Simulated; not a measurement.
# MoTe2 on MoS2: bands of a van der Waals stack, part 3 of 5

Wanted: the spectral function of MoTe2 on MoS2 in each sheet's zone. Spin–orbit coupling is left out of the bands unless a step names it.

DFT, r2SCAN, plane-wave PAW, default files, scalar-relativistic (the session's first sound run).

So far, gap on the k-mesh (eV): step 2 (relaxing the atoms) 1.01.

## 3. Effective bands (continued)

Maxima picked by a test of local sharpness, so broad peaks and shoulders can be missing; peaks within 0.45 eV of a curve's cut are left out. Valence peaks, by row:

```
photon energy (eV)  binding energy (eV)  height (% of the maximum within 13 eV)  main shell  its share (%)
              21.2                6.291                                   21.96       Mo 4d          56.17
              21.2                4.391                                    65.7       Mo 4d           48.6
              21.2                3.441                                   66.86       Mo 4d          47.62
              21.2                2.641                                   76.84       Mo 4d           55.7
              21.2                1.541                                     100       Mo 4d          62.86
              21.2               0.5905                                   78.73       Mo 4d           72.3
              40.8                13.69                                   4.343       Mo 4d          49.07
              40.8                10.84                                   12.32       Mo 4d          71.88
              40.8                6.291                                    7.73       Mo 4d          85.71
              40.8                4.441                                   46.47       Mo 4d           79.6
              40.8                3.441                                   50.68       Mo 4d          78.78
              40.8                2.591                                   68.16       Mo 4d          86.98
              40.8                1.541                                   92.19       Mo 4d          87.11
              40.8               0.5405                                     100       Mo 4d          92.92
              1487                13.74                                   46.71        S 3s          84.01
              1487                11.04                                   47.18       Te 5s          85.98
              1487                6.291                                   24.85       Mo 4d          55.46
              1487                4.391                                   70.73       Te 5p           40.9
              1487                3.441                                   74.54       Te 5p          44.96
              1487                2.691                                   76.36       Mo 4d          44.33
              1487                1.541                                     100       Mo 4d          52.52
              1487               0.5905                                    68.8       Mo 4d          59.08
              5950                13.74                                   61.76        S 3s          87.88
              5950                11.04                                     100       Te 5s           94.6
              5950                6.291                                   12.74       Mo 4d           34.1
              5950                4.491                                   63.25       Te 5p          68.87
              5950                3.441                                   75.13       Te 5p          65.59
              5950                2.841                                    63.9       Te 5p           68.8
              5950                1.491                                    81.9       Te 5p          71.19
              5950               0.6405                                   52.85       Te 5p          73.96
```

From the valence-band maximum. The planar mean, electrostatic potential by z:

z (Å), planar mean, electrostatic potential (eV) and a bar from the least value:
```
      0.0        5.2 ##############################
      0.5        5.2 ##############################
      1.0        5.2 ##############################
      1.5        5.2 ##############################
      2.0        5.2 ##############################
      2.5        5.2 ##############################
      3.0        5.2 ##############################
      3.5        5.2 ##############################
      4.0        5.2 ##############################
      4.5        5.2 ##############################
      5.0        5.1 ##############################
      5.5        4.4 #############################
      6.0        0.9 #########################
      6.5       -7.2 ###############
      7.0       -8.9 #############
      7.5       -7.3 ###############
      8.0      -15.6 #####
      8.5      -19.4 
      9.0      -10.2 ###########
      9.5       -8.1 ##############
     10.0       -8.7 #############
     10.5       -3.5 ###################
     11.0        3.2 ############################
     11.5        4.6 #############################
     12.0        4.0 #############################
     12.5        0.7 ########################
     13.0       -2.3 #####################
     13.5        0.6 ########################
     14.0       -3.8 ###################
     14.5       -5.4 #################
     15.0      -12.2 #########
     15.5      -12.0 #########
     16.0       -5.2 #################
     16.5       -3.6 ###################
     17.0        0.6 ########################
     17.5       -2.4 #####################
     18.0        0.9 #########################
     18.5        4.1 #############################
     19.0        4.9 ##############################
     19.5        5.1 ##############################
     20.0        5.1 ##############################
     20.5        5.1 ##############################
     21.0        5.1 ##############################
     21.5        5.1 ##############################
     22.0        5.1 ##############################
     22.5        5.1 ##############################
     23.0        5.1 ##############################
     23.5        5.2 ##############################
```

Shapes are the site's partial DOS without matrix elements, which overweights lines from ligand s bands. Table of intensity by emission energy less the core level's binding energy, zero at the valence-band maximum; read off at these points; values in % of the unpolarised maximum:

```
emission energy less the core level's binding energy (eV)  Mo L-beta2  S K-beta  S K-beta, E along x  S K-beta, E along y  S K-beta, E along z  S L2,3
                                                   -17.50        2.12     0.555                0.543                0.543                0.581    2.32
                                                   -17.00        2.50     0.654                0.635                0.635                0.692    3.38
                                                   -16.50        3.04     0.812                0.780                0.780                0.875    5.59
                                                   -16.00        3.82      1.08                 1.03                 1.03                 1.19    10.9
                                                   -15.50        4.96      1.51                 1.45                 1.45                 1.63    19.9
                                                   -15.00        6.62      2.09                 2.07                 2.07                 2.14    33.4
                                                   -14.50        8.74      2.79                 2.80                 2.80                 2.76    60.6
                                                   -14.00        10.6      3.23                 3.18                 3.18                 3.34    94.7
                                                   -13.50        11.0      2.84                 2.66                 2.66                 3.20    84.9
                                                   -13.00        10.0      2.10                 1.95                 1.95                 2.38    35.3
                                                   -12.50        8.99      1.74                 1.65                 1.65                 1.90    13.5
                                                   -12.00        8.77      1.70                 1.63                 1.63                 1.83    6.93
                                                   -11.50        9.26      1.82                 1.76                 1.76                 1.94    4.27
                                                   -11.00        9.82      2.05                 2.01                 2.01                 2.13    2.91
                                                   -10.50        9.81      2.36                 2.37                 2.37                 2.35    2.12
                                                   -10.00        9.44      2.83                 2.89                 2.89                 2.70    1.62
                                                    -9.50        9.48      3.55                 3.68                 3.68                 3.29    1.30
                                                    -9.00        10.4      4.69                 4.93                 4.93                 4.23    1.08
                                                    -8.50        12.4      6.67                 7.11                 7.11                 5.79   0.946
                                                    -8.00        16.0      10.6                 11.6                 11.6                 8.76   0.903
                                                    -7.50        21.8      20.4                 22.7                 22.7                 15.7    1.14
                                                    -7.00        30.2      42.3                 47.4                 47.4                 32.1    2.38
                                                    -6.50        39.0      67.2                 74.3                 74.3                 52.9    3.59
                                                    -6.00        46.0      69.6                 75.9                 75.9                 56.9    3.54
                                                    -5.50        53.4      69.6                 67.2                 67.2                 74.3    4.87
                                                    -5.00        63.2      87.0                 74.8                 74.8                  111    10.8
                                                    -4.50        72.5      94.1                 89.9                 89.9                  103    7.68
                                                    -4.27        75.8      92.6                 93.4                 93.4                 91.0    5.59
                                                    -4.00        78.9      86.2                 89.2                 89.2                 80.0    3.53
                                                    -3.50        83.9      83.6                 82.7                 82.7                 85.4    2.89
                                                    -3.00        89.3      97.3                 88.7                 88.7                  115    4.89
                                                    -2.77        91.6     100.0                 89.7                 89.7                  120    4.81
                                                    -2.50        94.2      96.3                 85.8                 85.8                  117    3.69
                                                    -2.00        98.8      77.3                 66.8                 66.8                 98.3    2.27
                                                    -1.77        99.9      66.4                 56.7                 56.7                 85.9    2.41
                                                    -1.50        98.9      52.7                 44.4                 44.4                 69.2    2.28
                                                    -1.00        89.3      28.7                 24.0                 24.0                 38.0    1.13
                                                    -0.50        72.9      14.0                 11.6                 11.6                 18.6   0.675
                                                     0.00        52.8      7.78                 6.56                 6.56                 10.2   0.332
                                                     0.50        34.8      4.98                 4.37                 4.37                 6.18   0.180
                                                     1.00        23.1      3.59                 3.23                 3.23                 4.32   0.154
```

Shapes are the site's partial DOS without matrix elements, which overweights lines from ligand s bands. Emission peaks, by row:

```
               line  energy (eV)  height (%)
         Mo L-beta2       -13.64        11.1
         Mo L-beta2       -1.741         100
           S K-beta       -6.241       71.71
           S K-beta       -4.491       94.22
           S K-beta       -2.791         100
S K-beta, E along x       -6.241       79.05
S K-beta, E along x       -4.241       93.46
S K-beta, E along x       -2.791        89.8
S K-beta, E along y       -6.241       79.05
S K-beta, E along y       -4.241       93.46
S K-beta, E along y       -2.791        89.8
S K-beta, E along z       -4.841       114.3
S K-beta, E along z       -2.741       120.7
             S L2,3       -13.79         100
             S L2,3       -4.941       11.14
             S L2,3       -2.891       5.014
```

The broadened DOS, unweighted empty DOS by E, zero at the valence-band maximum; read off at these points:

E (eV), broadened DOS, unweighted empty DOS (states/eV/cell) and a bar:
```
    -0.97        0.0 
    -0.87        0.0 
    -0.77        0.0 
    -0.67        0.0 
    -0.57        0.0 
    -0.47        0.0 
    -0.37        0.0 
    -0.27        0.0 
    -0.17        0.0 
    -0.07        0.0 
     0.03        0.0 
     0.13        0.0 
     0.23        0.0 
     0.33        0.0 
     0.43        0.0 
     0.53        0.1 
     0.63        0.2 
     0.73        0.7 #
     0.83        1.6 ##
     0.93        3.2 ####
     1.03        5.7 #######
     1.13        9.0 ##########
     1.23       12.9 ###############
     1.33       16.7 ###################
     1.43       20.2 #######################
     1.53       23.1 ##########################
     1.63       25.0 #############################
     1.73       26.0 ##############################
     1.83       26.1 ##############################
     1.93       25.8 ##############################
     2.03       25.4 #############################
     2.13       25.0 #############################
     2.23       24.5 ############################
     2.33       23.5 ###########################
     2.43       21.8 #########################
     2.53       19.7 #######################
     2.63       17.4 ####################
```

Recipe: projected DOS times atomic cross section and asymmetry factor (linear light, 30° from the polarisation), occupied states only, Fermi edge at 300 K, a Lorentzian width of 0.1 eV growing by 0.05 eV per eV of binding energy, and a resolution of 0.2 eV. Each atom is damped by exp[−depth/(λ cos θ)], θ = 45° from the normal, λ from the universal curve. Curves are cut 10 eV under the photon energy, above any shell that the free atom's threshold puts out of reach, or at the lower edge of the window: 11.2 eV at 21.2 eV, 17.7 eV at 40.8 eV, 17.7 eV at 1486.7 eV and 17.7 eV at 5950 eV. A star in tables and legends marks shells that hold the states left over by the projection (1.1 % of the filled ones), a stand-in for orbitals that the files don't project on. Matrix elements of the solid and inelastic losses aren't modelled, nor non-dipole terms, which matter above 3 keV.

How the area divides among the shells (%):

```
shell  21.2 eV  40.8 eV  1486.7 eV  5950 eV
 S 3s      0.0      1.3       15.3     19.1
 S 3p     12.2      0.9        7.3      2.0
Mo 5s      0.0      0.2        1.1      2.5
Mo 4d     57.8     83.8       34.6      8.8
Te 5s      0.1      2.1       16.1     33.9
Te 5p     29.8     11.7       25.1     33.4
```

Regions along c: top from 11.7 to 23.8 Å, bottom from 0.0 to 11.7 Å.

States with weight above 0.08 nearest the zero at K of the zone, within the window kept, -5.5 to 3.5 eV (levels that the program groups as degenerate share a row):

```
E (eV)  weight, total  weight, top  weight, bottom
 -1.78           0.92         0.70            0.22
 -1.58           0.27         0.00            0.26
 -1.57           0.18         0.00            0.17
 -1.49           0.82         0.27            0.55
 -0.87           0.11         0.00            0.11
  0.00           1.00         1.00            0.00
  1.01           0.50         0.50            0.00
  1.02           0.50         0.50            0.00
  1.73           0.82         0.00            0.82
  1.74           0.41         0.00            0.41
```

States with weight above 0.08 nearest the zero at Γ of the zone, within the window kept, -5.5 to 3.5 eV (levels that the program groups as degenerate share a row):

```
E (eV)  weight, total  weight, top  weight, bottom
 -1.82           1.48         0.01            1.47
 -1.78           0.17         0.01            0.16
 -1.58           0.47         0.22            0.25
 -1.57           0.65         0.38            0.27
 -1.49           0.37         0.00            0.37
 -1.07           2.00         2.00            0.00
 -0.87           0.77         0.40            0.37
 -0.09           0.94         0.87            0.08
  1.73           0.36         0.00            0.36
  1.74           0.18         0.00            0.18
```

The largest force component on a free atom is 0.059 eV/Å, a little over the usual target of 0.03 eV/Å.

The run (SCF, states at listed k-points and DOS, r2SCAN, Te6Mo7S8, 21 atoms, k-mesh 6×6×1, cutoff 500 eV) took 5.9 min on 4 threads of Arm Neoverse V2, shared host.

(Part 3 of 5 ends here.)

[Logs are printed without paths, hosts, clocks, repeated set-up lines and the standing remarks that a program may print on its own settings, such as how far it seeks lower states.]

[Hosts, paths, dates, database ids (printed as entryN), source tags and the programs' standing remarks are cut or masked in the printed files.]

[Maps of the electrostatic potential energy from the program leave out the sawtooth potential of an applied field or a dipole correction, so their vacuum need not be flat; work functions include it.]
